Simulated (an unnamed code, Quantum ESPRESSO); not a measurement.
# Thickness dependence of 1T-ZrSe2, part 2 of 9

What does each added layer of 1T-ZrSe2 bring in screening, and what does it do to the gap?

Quantum ESPRESSO 7.5; plane-wave DFT, LDA, GBRV ultrasoft pseudopotentials; geometry by the unnamed code with PAW datasets.

So far: The structure; Relaxation with the unnamed code, 1 layer.

## 3. Self-consistent run, 1 layer: no field

The zero-field run is the reference. tefield and dipfield are on already, so that all runs share k-points and boundary.

Level of this step: plane-wave DFT, LDA, GBRV ultrasoft pseudopotentials (Quantum ESPRESSO 7.5).

Contents of n1.f0.in:

```
&control
  prefix = 'n1.f0'
  outdir = './out'
  pseudo_dir = './pseudo'
  calculation = 'scf'
  tprnfor = .true.
  tefield = .true.
  dipfield = .true.
/
&system
  ibrav = 0
  nat = 3
  ntyp = 2
  ecutwfc = 40
  ecutrho = 200
  occupations = 'smearing'
  smearing = 'fd'
  degauss = 0.004
  edir = 3
  emaxpos = 0.97
  eopreg = 0.04
  eamp = 0.0
  nbnd = 16
/
&electrons
  conv_thr = 1e-09
  mixing_beta = 0.4
  electron_maxstep = 120
  mixing_mode = 'plain'
/
ATOMIC_SPECIES
  Se  78.9710  se_lda_v1.uspp.F.UPF
  Zr  91.2240  zr_lda_v1.uspp.F.UPF
CELL_PARAMETERS angstrom
  3.80661945067971 0.00000000000000 0.00000000000000
  -1.90330972533985 3.29662914682859 0.00000000000000
  0.00000000000000 0.00000000000000 20.46334616620000
ATOMIC_POSITIONS crystal
  Se  0.666666666667 0.333333333333 0.422907482676
  Zr  0.000000000000 0.000000000000 0.500000024535
  Se  0.333333333333 0.666666666667 0.577092492789
K_POINTS automatic
  6 6 1 0 0 0
```

The run is started by

```console
OMP_NUM_THREADS=1 mpirun -n 4 pw.x -nk 2 -in n1.f0.in > n1.f0.out
```

Log:

```text
Program PWSCF v.7.5 starts
[citation notice left out]

     Parallel version (MPI & OpenMP), running on       4 processor cores
     Number of MPI processes:                 4
     Threads/MPI process:                     1

     MPI processes distributed on     1 nodes
[...]
Current dimensions of program PWSCF are:
     Max number of different atomic species (ntypx) = 10
     Max number of k-points (npk) =  40000
     Max angular momentum in pseudopotentials (lmaxx) =  4
     Presently no symmetry can be used with electric field

     K-points division:     npool     =       2
     R & G space division:  proc/nbgrp/npool/nimage =       2
     Subspace diagonalization in iterative solution of the eigenvalue problem:
     a serial algorithm will be used

     Parallelization info
     --------------------
     sticks:   dense  smooth     PW     G-vecs:    dense   smooth      PW
     Min         360     291     93                41349    29629    5453
     Max         361     292     94                41350    29632    5466
     Sum         721     583    187                82699    59261   10919

     Using Slab Decomposition

     bravais-lattice index     =            0
     lattice parameter (alat)  =       7.1935  a.u.
     unit-cell volume          =    1732.9371 (a.u.)^3
     number of atoms/cell      =            3
     number of atomic types    =            2
     number of electrons       =        24.00
     number of Kohn-Sham states=           16
     kinetic-energy cutoff     =      40.0000  Ry
     charge density cutoff     =     200.0000  Ry
     scf convergence threshold =      1.0E-09
     mixing beta               =       0.4000
     number of iterations used =            8  plain     mixing
     Exchange-correlation= SLA  PZ   NOGX NOGC
                           (   1   1   0   0   0   0   0)

     celldm(1)=   7.193468  celldm(2)=   0.000000  celldm(3)=   0.000000
     celldm(4)=   0.000000  celldm(5)=   0.000000  celldm(6)=   0.000000

     crystal axes: (cart. coord. in units of alat)
               a(1) = (   1.000000   0.000000   0.000000 )
               a(2) = (  -0.500000   0.866025   0.000000 )
               a(3) = (   0.000000   0.000000   5.375727 )

     reciprocal axes: (cart. coord. in units 2 pi/alat)
               b(1) = (  1.000000  0.577350 -0.000000 )
               b(2) = (  0.000000  1.154701  0.000000 )
               b(3) = (  0.000000 -0.000000  0.186021 )

     PseudoPot. # 1 for Se read from file:
     ./pseudo/se_lda_v1.uspp.F.UPF
     Pseudo is Ultrasoft + core correction, Zval =  6.0
     Generated by new atomic code, or converted to UPF format
     Using radial grid of  877 points,  6 beta functions with:
                l(1) =   0
                l(2) =   0
                l(3) =   1
                l(4) =   1
                l(5) =   2
                l(6) =   2
     Q(r) pseudized with  8 coefficients,  rinner =    1.300   1.300   1.300
                                                       1.300   1.300

     PseudoPot. # 2 for Zr read from file:
     ./pseudo/zr_lda_v1.uspp.F.UPF
     Pseudo is Ultrasoft + core correction, Zval = 12.0
     Generated by new atomic code, or converted to UPF format
     Using radial grid of  887 points,  6 beta functions with:
                l(1) =   0
                l(2) =   0
                l(3) =   1
                l(4) =   1
                l(5) =   2
                l(6) =   2
     Q(r) pseudized with  6 coefficients,  rinner =    1.200   1.200   1.200
                                                       1.200   1.200

     atomic species   valence    mass     pseudopotential
     Se                6.00    78.97100     Se( 1.00)
     Zr               12.00    91.22400     Zr( 1.00)

     No symmetry found

   Cartesian axes

     site n.     atom                  positions (alat units)
         1        Se     tau(   1) = (   0.5000000   0.2886751   2.2734351  )
         2        Zr     tau(   2) = (   0.0000000   0.0000000   2.6878635  )
         3        Se     tau(   3) = (  -0.0000000   0.5773503   3.1022916  )

     number of k points=    20  Fermi-Dirac smearing, width (Ry)=  0.0040
                       cart. coord. in units 2pi/alat
        k(    1) = (   0.0000000   0.0000000   0.0000000), wk =   0.0555556
        k(    2) = (   0.0000000   0.1924501   0.0000000), wk =   0.1111111
        k(    3) = (   0.0000000   0.3849002   0.0000000), wk =   0.1111111
        k(    4) = (   0.0000000  -0.5773503   0.0000000), wk =   0.0555556
        k(    5) = (   0.1666667   0.0962250   0.0000000), wk =   0.1111111
        k(    6) = (   0.1666667   0.2886751   0.0000000), wk =   0.1111111
        k(    7) = (   0.1666667   0.4811252   0.0000000), wk =   0.1111111
        k(    8) = (   0.1666667  -0.4811252   0.0000000), wk =   0.1111111
        k(    9) = (   0.1666667  -0.2886751   0.0000000), wk =   0.1111111
        k(   10) = (   0.1666667  -0.0962250   0.0000000), wk =   0.1111111
[...]
k(   20) = (  -0.5000000  -0.8660254   0.0000000), wk =   0.0555556

     Dense  grid:    82699 G-vectors     FFT dimensions: (  36,  36, 180)

     Smooth grid:    59261 G-vectors     FFT dimensions: (  30,  30, 160)

     Initial potential from superposition of free atoms

     starting charge      23.9981, renormalised to      24.0000

     negative rho (up, down):  5.894E-02 0.000E+00

     Adding external electric field

     Computed dipole along edir(3) :
        Dipole                0.0000 Ry au,          0.0000 Debye
        Dipole field          0.0000 Ry au,

        Potential amp.       -0.0000 Ry
        Total length         37.1233 bohr

     Starting wfcs are   21 randomized atomic wfcs

     Self-consistent Calculation

     iteration #  1     ecut=    40.00 Ry     beta= 0.40
     Davidson diagonalization with overlap
     ethr =  1.00E-02,  avg # of iterations =  2.0

     Threshold (ethr) on eigenvalues was too large:
     Diagonalizing with lowered threshold

     Davidson diagonalization with overlap
     ethr =  5.34E-04,  avg # of iterations =  1.6

     negative rho (up, down):  5.969E-02 0.000E+00

     Adding external electric field

     Computed dipole along edir(3) :
        Dipole                0.0003 Ry au,          0.0008 Debye
        Dipole field          0.0000 Ry au,

        Potential amp.       -0.0002 Ry
        Total length         37.1233 bohr

     total energy              =    -185.92838112 Ry
     estimated scf accuracy    <       0.13049135 Ry

     iteration #  2     ecut=    40.00 Ry     beta= 0.40
[...]
negative rho (up, down):  6.014E-02 0.000E+00

[...]
Dipole               -0.0006 Ry au,         -0.0014 Debye
[...]
total energy              =    -185.94234975 Ry
     estimated scf accuracy    <       0.03525339 Ry

     iteration #  3     ecut=    40.00 Ry     beta= 0.40
[...]
negative rho (up, down):  6.056E-02 0.000E+00

[...]
Dipole                0.0009 Ry au,          0.0023 Debye
[...]
total energy              =    -185.94927505 Ry
     estimated scf accuracy    <       0.01040215 Ry

     iteration #  4     ecut=    40.00 Ry     beta= 0.40
[...]
negative rho (up, down):  6.099E-02 0.000E+00

[...]
Dipole               -0.0054 Ry au,         -0.0136 Debye
[...]
total energy              =    -185.94997634 Ry
     estimated scf accuracy    <       0.00104889 Ry

     iteration #  5     ecut=    40.00 Ry     beta= 0.40
[...]
negative rho (up, down):  6.100E-02 0.000E+00

[...]
Dipole                0.0020 Ry au,          0.0050 Debye
[...]
total energy              =    -185.95007201 Ry
     estimated scf accuracy    <       0.00024157 Ry

     iteration #  6     ecut=    40.00 Ry     beta= 0.40
[...]
negative rho (up, down):  6.100E-02 0.000E+00

[...]
Dipole                0.0004 Ry au,          0.0009 Debye
[...]
total energy              =    -185.95005920 Ry
     estimated scf accuracy    <       0.00010583 Ry

     iteration #  7     ecut=    40.00 Ry     beta= 0.40
[...]
negative rho (up, down):  6.099E-02 0.000E+00

[...]
Dipole               -0.0004 Ry au,         -0.0011 Debye
[...]
total energy              =    -185.95008573 Ry
     estimated scf accuracy    <       0.00000482 Ry

     iteration #  8     ecut=    40.00 Ry     beta= 0.40
[...]
negative rho (up, down):  6.099E-02 0.000E+00

[...]
Dipole               -0.0001 Ry au,         -0.0001 Debye
[...]
total energy              =    -185.95009502 Ry
     estimated scf accuracy    <       0.00000068 Ry

     iteration #  9     ecut=    40.00 Ry     beta= 0.40
[...]
negative rho (up, down):  6.099E-02 0.000E+00

[...]
Dipole                0.0001 Ry au,          0.0001 Debye
[...]
total energy              =    -185.95009510 Ry
     estimated scf accuracy    <       0.00000003 Ry

     iteration # 10     ecut=    40.00 Ry     beta= 0.40
[...]
negative rho (up, down):  6.099E-02 0.000E+00

[...]
Dipole                0.0000 Ry au,          0.0000 Debye
[...]
total energy              =    -185.95009512 Ry
     estimated scf accuracy    <       0.00000001 Ry

     iteration # 11     ecut=    40.00 Ry     beta= 0.40
[...]
negative rho (up, down):  6.099E-02 0.000E+00

[...]
Dipole                0.0000 Ry au,          0.0000 Debye
[...]
total energy              =    -185.95009513 Ry
     estimated scf accuracy    <          2.5E-09 Ry

     iteration # 12     ecut=    40.00 Ry     beta= 0.40
[...]
negative rho (up, down):  6.099E-02 0.000E+00

[...]
Dipole               -0.0000 Ry au,         -0.0001 Debye
[...]
End of self-consistent calculation

          k = 0.0000 0.0000 0.0000 (  7391 PWs)   bands (ev):

   -51.3372 -29.4233 -29.3162 -29.3162 -14.9378 -14.0639  -6.0119  -4.4916
    -4.4916  -3.1037  -1.9967  -1.9967  -0.9544  -0.9544  -0.3570   2.4883

          k = 0.0000 0.1925 0.0000 (  7425 PWs)   bands (ev):

   -51.3343 -29.4130 -29.3608 -29.3259 -14.7120 -14.0560  -5.6906  -5.0311
    -4.3750  -3.6015  -2.6778  -2.6675  -0.9887  -0.2123   0.1320   1.5457

          k = 0.0000 0.3849 0.0000 (  7416 PWs)   bands (ev):

   -51.3285 -29.4493 -29.3915 -29.3451 -14.2632 -13.9898  -5.8175  -5.2281
    -4.6505  -4.3266  -3.1067  -3.0664  -1.3933   0.3431   0.6175   2.1809

          k = 0.0000-0.5774 0.0000 (  7428 PWs)   bands (ev):

   -51.3257 -29.4924 -29.3811 -29.3547 -14.1513 -13.8097  -6.4528  -5.1152
    -4.4948  -4.4163  -3.4578  -3.0452  -1.5587   0.4952   0.8294   2.7370

          k = 0.1667 0.0962 0.0000 (  7425 PWs)   bands (ev):

   -51.3343 -29.4130 -29.3608 -29.3259 -14.7120 -14.0560  -5.6906  -5.0311
    -4.3750  -3.6015  -2.6778  -2.6675  -0.9887  -0.2123   0.1320   1.5457

          k = 0.1667 0.2887 0.0000 (  7385 PWs)   bands (ev):

   -51.3300 -29.4183 -29.3977 -29.3487 -14.3528 -14.0378  -5.3350  -5.3102
    -4.7810  -4.0928  -3.6993  -2.7740  -0.6569  -0.2501   0.6686   1.7151

[...]
the Fermi energy is    -1.7915 ev

!    total energy              =    -185.95009513 Ry
     estimated scf accuracy    <          2.2E-10 Ry
     smearing contrib. (-TS)   =      -0.00010346 Ry
     internal energy E=F+TS    =    -185.94999167 Ry

     The total energy is F=E-TS. E is the sum of the following terms:
     one-electron contribution =    -673.02937951 Ry
     hartree contribution      =     336.74753042 Ry
     xc contribution           =     -76.21896641 Ry
     ewald contribution        =     226.55082383 Ry
     electric field correction =       0.00000000 Ry

     convergence has been achieved in  12 iterations

     negative rho (up, down):  6.099E-02 0.000E+00

     Forces acting on atoms (cartesian axes, Ry/au):

     atom    1 type  1   force =    -0.00000008    0.00000008    0.02078642
     atom    2 type  2   force =    -0.00000001   -0.00000017    0.00000193
     atom    3 type  1   force =     0.00000009    0.00000008   -0.02078835

     Total force =     0.029398     Total SCF correction =     0.000047

[...]
=------------------------------------------------------------------------------=
   JOB DONE.
=------------------------------------------------------------------------------=
[key lines of the parts left out:]
Dipole field         -0.0000 Ry au,
```

Numbers from this step:

- free energy: -2529.9799 eV
- energy at zero smearing: -2529.9792 eV
- Fermi energy: -1.792 eV
- dipole along the normal: -2.08e-5 e·Å
- valence top, on the run's zero: -1.997 eV
- conduction bottom, on the run's zero: -1.559 eV
- gap by band count: 0.4380 eV

The run needed 12 iterations to bring the estimated error under 1e-09 Ry; the largest force on any atom, held or free, is 0.53 eV/Å.

## 4. Electrostatic potential, 1 layer

The vacuum level is read from the electrostatic potential (plot_num = 11), averaged over planes.

Contents of n1.f0.pot.in:

```
&inputpp
  prefix = 'n1.f0'
  outdir = './out'
  filplot = 'n1.f0.pot.dat'
  plot_num = 11
/
```

The run is started by

```console
OMP_NUM_THREADS=1 mpirun -n 4 pp.x -in n1.f0.pot.in > n1.f0.pot.out
```

Log:

```text
[banner, memory and clock lines left out]
Program POST-PROC v.7.5 starts

          URL

     ./out/n1.f0.save/

     IMPORTANT: XC functional enforced from input :
     Exchange-correlation= PZ
                           (   1   1   0   0   0   0   0)
     Any further DFT definition will be discarded
     Please, verify this is what you really want

     negative rho (up, down):  6.099E-02 0.000E+00

     Adding external electric field

     Computed dipole along edir(3) :
        Dipole               -0.0000 Ry au,         -0.0001 Debye
        Dipole field         -0.0000 Ry au,

        Potential amp.        0.0000 Ry
        Total length         37.1233 bohr

     Calling punch_plot, plot_num =  11

     Adding external electric field

     Computed dipole along edir(3) :
        Dipole               -0.0000 Ry au,         -0.0001 Debye
        Dipole field         -0.0000 Ry au,

        Potential amp.        0.0000 Ry
        Total length         37.1233 bohr

     Writing data to file  n1.f0.pot.dat
     Message from routine chdens:
     namelist plot not found or invalid, exiting
```

This step gave:

```
slope of the potential above                                          : 1.74e-5 eV/Å
upper vacuum line continued to the top atoms, over the valence top    : 5.852 eV
slope of the potential below                                          : -1.34e-5 eV/Å
lower vacuum line continued to the bottom atoms, over the valence top : 5.851 eV
vacuum level at the upper face over the valence top of the mesh       : 5.852 eV
vacuum level at the lower face over the valence top of the mesh       : 5.852 eV
```

Electrostatic potential energy of an electron, with the sawtooth; zero at the highest filled level of the SCF mesh. Table of potential energy, planar mean by z:

```
z (Å)  potential energy, planar mean (eV)
  0.0                                5.85
  0.5                                5.85
  1.0                                5.85
  1.5                                5.85
  2.0                                5.85
  2.5                                5.85
  3.0                                5.85
  3.5                                5.85
  4.0                                5.85
  4.5                                5.85
  5.0                                5.85
  5.5                                5.85
  6.0                                5.84
  6.5                                5.79
  7.0                                5.57
  7.5                                4.57
  8.0                              0.0252
  8.5                               -9.81
  9.0                               -8.52
  9.5                               -5.47
 10.0                               -16.0
 10.5                               -15.2
 11.0                               -5.09
 11.5                               -9.01
 12.0                               -9.27
 12.5                               0.687
 13.0                                4.69
 13.5                                5.60
 14.0                                5.80
 14.5                                5.84
 15.0                                5.85
 15.5                                5.85
 16.0                                5.85
 16.5                                5.85
 17.0                                5.85
 17.5                                5.85
 18.0                                5.85
 18.5                                5.85
 19.0                                5.85
 19.5                                5.85
 20.0                                5.85
```

## 5. Self-consistent run, 1 layer: field 0.1 V/Å

eamp is the field in Hartree atomic units (1 a.u. = 51.42 V/Å). With dipfield on, it is the field in the vacuum beside an isolated sheet. The run starts from the density of the one before.

n1.f1.in, as its differences from the input of step 3:

```diff
@@ -1,3 +1,3 @@
 &control
-  prefix = 'n1.f0'
+  prefix = 'n1.f1'
   outdir = './out'
@@ -21,3 +21,3 @@
   eopreg = 0.04
-  eamp = 0.0
+  eamp = 0.00194469
   nbnd = 16
@@ -29,2 +29,3 @@
   mixing_mode = 'plain'
+  startingpot = 'file'
 /
```

The run is started by

```console
cp -r out/n1.f0.save out/n1.f1.save
OMP_NUM_THREADS=1 mpirun -n 4 pw.x -nk 2 -in n1.f1.in > n1.f1.out
```

Log:

```text
[banner, memory and clock lines left out]
Program PWSCF v.7.5 starts
[...]
number of electrons       =        24.00
     number of Kohn-Sham states=           16
     kinetic-energy cutoff     =      40.0000  Ry
     charge density cutoff     =     200.0000  Ry
[...]
number of k points=    20  Fermi-Dirac smearing, width (Ry)=  0.0040
[...]
Dense  grid:    82699 G-vectors     FFT dimensions: (  36,  36, 180)
[...]
The initial density is read from file :
[...]
negative rho (up, down):  6.099E-02 0.000E+00
[...]
Starting wfcs are   21 randomized atomic wfcs
[...]
negative rho (up, down):  6.100E-02 0.000E+00
[...]
estimated scf accuracy    <       0.00986751 Ry
[...]
negative rho (up, down):  6.100E-02 0.000E+00
[...]
estimated scf accuracy    <       0.08255523 Ry
[...]
negative rho (up, down):  6.100E-02 0.000E+00
[...]
estimated scf accuracy    <       0.00012018 Ry
[...]
negative rho (up, down):  6.100E-02 0.000E+00
[...]
estimated scf accuracy    <       0.00000913 Ry
[...]
negative rho (up, down):  6.099E-02 0.000E+00
[...]
estimated scf accuracy    <       0.00000034 Ry
[...]
negative rho (up, down):  6.099E-02 0.000E+00
[...]
estimated scf accuracy    <       0.00000026 Ry
[...]
negative rho (up, down):  6.099E-02 0.000E+00
[...]
estimated scf accuracy    <       0.00000010 Ry
[...]
negative rho (up, down):  6.099E-02 0.000E+00
[...]
estimated scf accuracy    <       0.00000001 Ry
[...]
negative rho (up, down):  6.099E-02 0.000E+00
[...]
Computed dipole along edir(3) :
        Dipole                0.0683 Ry au,          0.1736 Debye
        Dipole field          0.0005 Ry au,
        E field amplitude [Ha a.u.]:  1.9447E-03
        Potential amp.        0.1076 Ry
        Total length         37.1233 bohr
[...]
the Fermi energy is    -1.7767 ev
!    total energy              =    -185.95022819 Ry
     estimated scf accuracy    <          8.3E-10 Ry
     smearing contrib. (-TS)   =      -0.00010343 Ry
     internal energy E=F+TS    =    -185.95012477 Ry
[...]
one-electron contribution =    -673.02873484 Ry
     hartree contribution      =     336.74695266 Ry
     xc contribution           =     -76.21893460 Ry
     ewald contribution        =     226.55082383 Ry
     electric field correction =      -0.00023182 Ry
     convergence has been achieved in   9 iterations
     negative rho (up, down):  6.099E-02 0.000E+00
[...]
Total force =     0.029424     Total SCF correction =     0.000138
[...]
```

Read from the output:

```
free energy                          : -2529.9817 eV
energy at zero smearing              : -2529.9810 eV
Fermi energy                         : -1.777 eV
dipole along the normal              : 0.03614 e·Å
valence top, on the run's zero       : -1.982 eV
conduction bottom, on the run's zero : -1.544 eV
```

(Part 2 of 9 ends here.)

[Logs are printed without paths, hosts, clocks, repeated set-up lines and the standing remarks that a program may print on its own settings, such as how far it seeks lower states.]

[Hosts, paths, dates, database ids (printed as entryN), source tags and the programs' standing remarks are cut or masked in the printed files.]

[Maps of the electrostatic potential energy from the unnamed code leave out the sawtooth potential of an applied field or a dipole correction, so their vacuum need not be flat; planar profiles and work functions include it.]
